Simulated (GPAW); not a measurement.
# Screening of a field by 1T-SnI2 monolayer, part 2 of 3

Wanted: the out-of-plane polarisability of 1T-SnI2 monolayer.

GPAW 26.7.0; GPAW, PAW setups; layer in a repeated cell with vacuum, relaxation of atoms and in-plane cell (the session's first sound run).

So far, dipole along the normal (e·Å): step 2 (relaxing the atoms) -4.7e-4; step 3 (the slab's potential) -2.0e-5.

### 4. In a field

Level of this step: GPAW, PAW setups; slab in vacuum (GPAW).

A uniform field along the normal polarises the slab; the atoms stay fixed, so this is the electronic response alone.

run.py

```python
import json
import numpy as np
from ase import Atoms
from gpaw import GPAW, PW
from gpaw.external import ConstantElectricField

slab = Atoms(
    ['I', 'Sn', 'I'],
    positions=[
        [2.28119, 1.31705, 9.00000],
        [-0.00000, 0.00000, 10.85445],
        [0.00000, 2.63409, 12.70888]],
    cell=[[4.56238, 0.0, 0.0], [-2.28119, 3.95114, 0.0], [0.0, 0.0, 21.7089]],
    pbc=[True, True, False])

slab.calc = GPAW(mode=PW(400), xc='PBE', kpts={'size': (9, 9, 1), 'gamma': True},
                 occupations={'name': 'fermi-dirac', 'width': 0.05}, nbands='200%',
                 convergence={'density': 1e-05}, maxiter=200,
                 poissonsolver={'dipolelayer': 'xy'},
                 external=ConstantElectricField(-0.2, [0, 0, 1]),
                 symmetry={'tolerance': 1e-3}, txt='slab.txt')
result = {}
energy = slab.get_potential_energy()
fermi = slab.calc.get_fermi_level()
v = slab.calc.get_electrostatic_potential().mean((0, 1)) - fermi
n = slab.calc.get_pseudo_density().mean((0, 1))
L = slab.cell[2, 2]
z = np.arange(len(v)) * L / len(v)
low, high = slab.positions[:, 2].min(), slab.positions[:, 2].max()
below, above = np.interp([low - 6.8, high + 6.8], z, v)
slopes = [np.interp(x, z, np.gradient(v, z)) for x in (low - 6.8, high + 6.8)]
eps = np.array([[slab.calc.get_eigenvalues(k, s) for k in range(len(slab.calc.get_ibz_k_points()))]
                for s in range(slab.calc.get_number_of_spins())]) - fermi
top, bottom = eps[eps < 0].max(), eps[eps > 0].min()
dipole = slab.get_dipole_moment()[2]
print(f'energy {energy:.4f} eV, Fermi level {fermi:.4f} eV, dipole {dipole:.5f} e A')
print(f'potential 6.8 A off the faces, from the Fermi level: lower {below:.4f} eV, upper {above:.4f} eV')
print(f'slope of the potential there: lower {slopes[0]:.5f}, upper {slopes[1]:.5f} eV/A')
print(f'nearest levels on the mesh: {top:.4f} and {bottom:.4f} eV')
print('magnetic moment', round(slab.get_magnetic_moment(), 3))
result.update(energy=energy, fermi=fermi, dipole=dipole, below=below, above=above, slopes=slopes, edges=[top, bottom],
              z=z.tolist(), v=v.tolist(), n=n.tolist(), positions=slab.positions.tolist(),
              forces=slab.get_forces(apply_constraint=False).tolist(), moments=slab.get_magnetic_moments().tolist())
json.dump(result, open('result.json', 'w'))
```

The run is started by

```
> OMP_NUM_THREADS=1 OPENBLAS_NUM_THREADS=1 python run.py
```

Output:

```text
energy -8.5261 eV, Fermi level -2.1947 eV, dipole -0.11285 e A
potential 6.8 A off the faces, from the Fermi level: lower 4.3277 eV, upper 5.4608 eV
slope of the potential there: lower -0.00013, upper -0.00005 eV/A
nearest levels on the mesh: -1.1009 and 0.9551 eV
magnetic moment 0.0
```

Run time: 84 s. Hardware: 1 thread of AMD EPYC 7R13 (Zen 3), shared host; peak memory 0.41 GiB.

Numbers from this step:

| Property | Result |
| --- | --- |
| dipole along the normal | -0.1128 e·Å |
| levels nearest the Fermi level on the mesh | -1.101, 0.9551 eV from the Fermi level |
| potential below the slab, the applied field's own ramp left out | 4.328 eV from the Fermi level |
| potential above the slab, the applied field's own ramp left out | 5.461 eV from the Fermi level |

Table of electrostatic potential energy of an electron (without an applied field's), less the Fermi level, planar mean by z:

```
z (Å)  electrostatic potential energy of an electron (without an applied field's), less the Fermi level, planar mean (eV)
  0.0                                                                                                                4.89
  0.5                                                                                                                4.33
  1.0                                                                                                                4.33
  1.5                                                                                                                4.33
  2.0                                                                                                                4.33
  2.5                                                                                                                4.33
  3.0                                                                                                                4.33
  3.5                                                                                                                4.33
  4.0                                                                                                                4.33
  4.5                                                                                                                4.33
  5.0                                                                                                                4.33
  5.5                                                                                                                4.33
  6.0                                                                                                                4.32
  6.5                                                                                                                4.30
  7.0                                                                                                                4.22
  7.5                                                                                                                3.82
  8.0                                                                                                                2.09
  8.5                                                                                                               -4.14
  9.0                                                                                                               -11.8
  9.5                                                                                                               -5.22
 10.0                                                                                                               -1.63
 10.5                                                                                                               -6.47
 11.0                                                                                                               -8.91
 11.5                                                                                                               -2.58
 12.0                                                                                                               -2.14
 12.5                                                                                                               -9.62
 13.0                                                                                                               -7.54
 13.5                                                                                                                1.23
 14.0                                                                                                                4.42
 14.5                                                                                                                5.22
 15.0                                                                                                                5.40
 15.5                                                                                                                5.45
 16.0                                                                                                                5.46
 16.5                                                                                                                5.46
 17.0                                                                                                                5.46
 17.5                                                                                                                5.46
 18.0                                                                                                                5.46
 18.5                                                                                                                5.46
 19.0                                                                                                                5.46
 19.5                                                                                                                5.46
 20.0                                                                                                                5.46
 20.5                                                                                                                5.46
 21.0                                                                                                                5.46
 21.5                                                                                                                5.23
```

Force by atom:

```
atom  x (eV/Å)  y (eV/Å)  z (eV/Å)    size
  I1    0.0000    0.0000    0.0431  0.0431
 Sn2    0.0000    0.0000   -0.0730  0.0730
  I3    0.0000    0.0000    0.0301  0.0301
```

The dipole is now -0.113 e Å, against -2.0e-5 in the run without a field.

### 5. In a field

Changes to run.py since step 4:

```diff
@@ -19,3 +19,3 @@
                  poissonsolver={'dipolelayer': 'xy'},
-                 external=ConstantElectricField(-0.2, [0, 0, 1]),
+                 external=ConstantElectricField(-0.1, [0, 0, 1]),
                  symmetry={'tolerance': 1e-3}, txt='slab.txt')
```

Output:

```text
energy -8.5177 eV, Fermi level -2.2007 eV, dipole -0.05641 e A
potential 6.8 A off the faces, from the Fermi level: lower 4.6164 eV, upper 5.1829 eV
slope of the potential there: lower -0.00008, upper -0.00000 eV/A
nearest levels on the mesh: -1.0939 and 0.9627 eV
magnetic moment 0.0
```

Wall time 96 s (1 thread); peak memory 0.42 GiB.

Numbers from this step:

- dipole along the normal: -0.05641 e·Å
- levels nearest the Fermi level on the mesh: -1.094, 0.9627 eV from the Fermi level
- potential below the slab, the applied field's own ramp left out: 4.616 eV from the Fermi level
- potential above the slab, the applied field's own ramp left out: 5.183 eV from the Fermi level

Table of electrostatic potential energy of an electron (without an applied field's), less the Fermi level, planar mean by z:

z (Å), electrostatic potential energy of an electron (without an applied field's), less the Fermi level, planar mean (eV) and a bar from the least value:
```
      0.0        4.9 #############################
      0.5        4.6 #############################
      1.0        4.6 #############################
      1.5        4.6 #############################
      2.0        4.6 #############################
      2.5        4.6 #############################
      3.0        4.6 #############################
      3.5        4.6 #############################
      4.0        4.6 #############################
      4.5        4.6 #############################
      5.0        4.6 #############################
      5.5        4.6 #############################
      6.0        4.6 #############################
      6.5        4.6 #############################
      7.0        4.5 #############################
      7.5        4.1 ############################
      8.0        2.3 #########################
      8.5       -3.9 ##############
      9.0      -11.6 
      9.5       -5.1 ############
     10.0       -1.5 ##################
     10.5       -6.4 #########
     11.0       -8.9 #####
     11.5       -2.6 ################
     12.0       -2.2 #################
     12.5       -9.8 ###
     13.0       -7.7 #######
     13.5        1.0 #######################
     14.0        4.2 ############################
     14.5        4.9 ##############################
     15.0        5.1 ##############################
     15.5        5.2 ##############################
     16.0        5.2 ##############################
     16.5        5.2 ##############################
     17.0        5.2 ##############################
     17.5        5.2 ##############################
     18.0        5.2 ##############################
     18.5        5.2 ##############################
     19.0        5.2 ##############################
     19.5        5.2 ##############################
     20.0        5.2 ##############################
     20.5        5.2 ##############################
     21.0        5.2 ##############################
     21.5        5.1 ##############################
```

The dipole is now -0.0564 e Å, against -2.0e-5 in the run without a field.

### 6. Field on

Changes to run.py since step 5:

```diff
@@ -19,3 +19,3 @@
                  poissonsolver={'dipolelayer': 'xy'},
-                 external=ConstantElectricField(-0.1, [0, 0, 1]),
+                 external=ConstantElectricField(-0.05, [0, 0, 1]),
                  symmetry={'tolerance': 1e-3}, txt='slab.txt')
```

Output:

```text
energy -8.5156 eV, Fermi level -2.2005 eV, dipole -0.02820 e A
potential 6.8 A off the faces, from the Fermi level: lower 4.7577 eV, upper 5.0409 eV
slope of the potential there: lower -0.00006, upper 0.00002 eV/A
nearest levels on the mesh: -1.0938 and 0.9629 eV
magnetic moment 0.0
```

Elapsed: 84 s, on 1 thread; peak memory 0.41 GiB.

The electrostatic potential energy of an electron (without an applied field's), less the Fermi level, planar mean by z:

z (Å), electrostatic potential energy of an electron (without an applied field's), less the Fermi level, planar mean (eV) and a bar from the least value:
```
        0        4.9 ##############################
        1        4.8 #############################
        2        4.8 #############################
        3        4.8 #############################
        4        4.8 #############################
        5        4.8 #############################
        6        4.8 #############################
        7        4.6 #############################
        8        2.5 #########################
        9      -11.5 
       10       -1.5 ##################
       11       -8.9 #####
       12       -2.3 #################
       13       -7.8 #######
       14        4.0 ############################
       15        5.0 ##############################
       16        5.0 ##############################
       17        5.0 ##############################
       18        5.0 ##############################
       19        5.0 ##############################
       20        5.0 ##############################
       21        5.0 ##############################
```

### 7. In a field

Changes to run.py since step 6:

```diff
@@ -19,3 +19,3 @@
                  poissonsolver={'dipolelayer': 'xy'},
-                 external=ConstantElectricField(-0.05, [0, 0, 1]),
+                 external=ConstantElectricField(0.05, [0, 0, 1]),
                  symmetry={'tolerance': 1e-3}, txt='slab.txt')
```

Output:

```text
energy -8.5156 eV, Fermi level -2.2005 eV, dipole 0.02821 e A
potential 6.8 A off the faces, from the Fermi level: lower 5.0409 eV, upper 4.7577 eV
slope of the potential there: lower -0.00002, upper 0.00006 eV/A
nearest levels on the mesh: -1.0938 and 0.9629 eV
magnetic moment 0.0
```

Run time: 1.9 min. Hardware: 1 thread; peak memory 0.41 GiB.

### 8. In a field

Changes to run.py since step 7:

```diff
@@ -19,3 +19,3 @@
                  poissonsolver={'dipolelayer': 'xy'},
-                 external=ConstantElectricField(0.05, [0, 0, 1]),
+                 external=ConstantElectricField(0.1, [0, 0, 1]),
                  symmetry={'tolerance': 1e-3}, txt='slab.txt')
```

Output:

```text
energy -8.5177 eV, Fermi level -2.2008 eV, dipole 0.05642 e A
potential 6.8 A off the faces, from the Fermi level: lower 5.1830 eV, upper 4.6164 eV
slope of the potential there: lower 0.00000, upper 0.00008 eV/A
nearest levels on the mesh: -1.0938 and 0.9627 eV
magnetic moment 0.0
```

Elapsed: 83 s, on 1 thread; peak memory 0.41 GiB.

Electrostatic potential energy of an electron (without an applied field's), less the Fermi level, planar mean against z:

z (Å), electrostatic potential energy of an electron (without an applied field's), less the Fermi level, planar mean (eV) and a bar from the least value:
```
        0        4.9 #############################
        1        5.2 ##############################
        2        5.2 ##############################
        3        5.2 ##############################
        4        5.2 ##############################
        5        5.2 ##############################
        6        5.2 ##############################
        7        5.1 ##############################
        8        2.8 ##########################
        9      -11.3 
       10       -1.4 ##################
       11       -8.9 ####
       12       -2.5 ################
       13       -8.1 ######
       14        3.6 ###########################
       15        4.6 #############################
       16        4.6 #############################
       17        4.6 #############################
       18        4.6 #############################
       19        4.6 #############################
       20        4.6 #############################
       21        4.6 #############################
```

The dipole is now 0.0564 e Å, against -2.0e-5 in the run without a field.

### 9. In a field

Changes to run.py since step 8:

```diff
@@ -19,3 +19,3 @@
                  poissonsolver={'dipolelayer': 'xy'},
-                 external=ConstantElectricField(0.1, [0, 0, 1]),
+                 external=ConstantElectricField(0.2, [0, 0, 1]),
                  symmetry={'tolerance': 1e-3}, txt='slab.txt')
```

Output:

```text
energy -8.5261 eV, Fermi level -2.1947 eV, dipole 0.11285 e A
potential 6.8 A off the faces, from the Fermi level: lower 5.4609 eV, upper 4.3277 eV
slope of the potential there: lower 0.00005, upper 0.00013 eV/A
nearest levels on the mesh: -1.1009 and 0.9551 eV
magnetic moment 0.0
```

It took 84 s on 1 thread; peak memory 0.41 GiB.

The dipole is now 0.113 e Å, against -2.0e-5 in the run without a field.

(Continued in part 3 of 3.)

[Logs are printed without paths, hosts, clocks, repeated set-up lines and the standing remarks that a program may print on its own settings, such as how far it seeks lower states.]

[Hosts, paths, dates, database ids (printed as entryN), source tags and the programs' standing remarks are cut or masked in the printed files.]
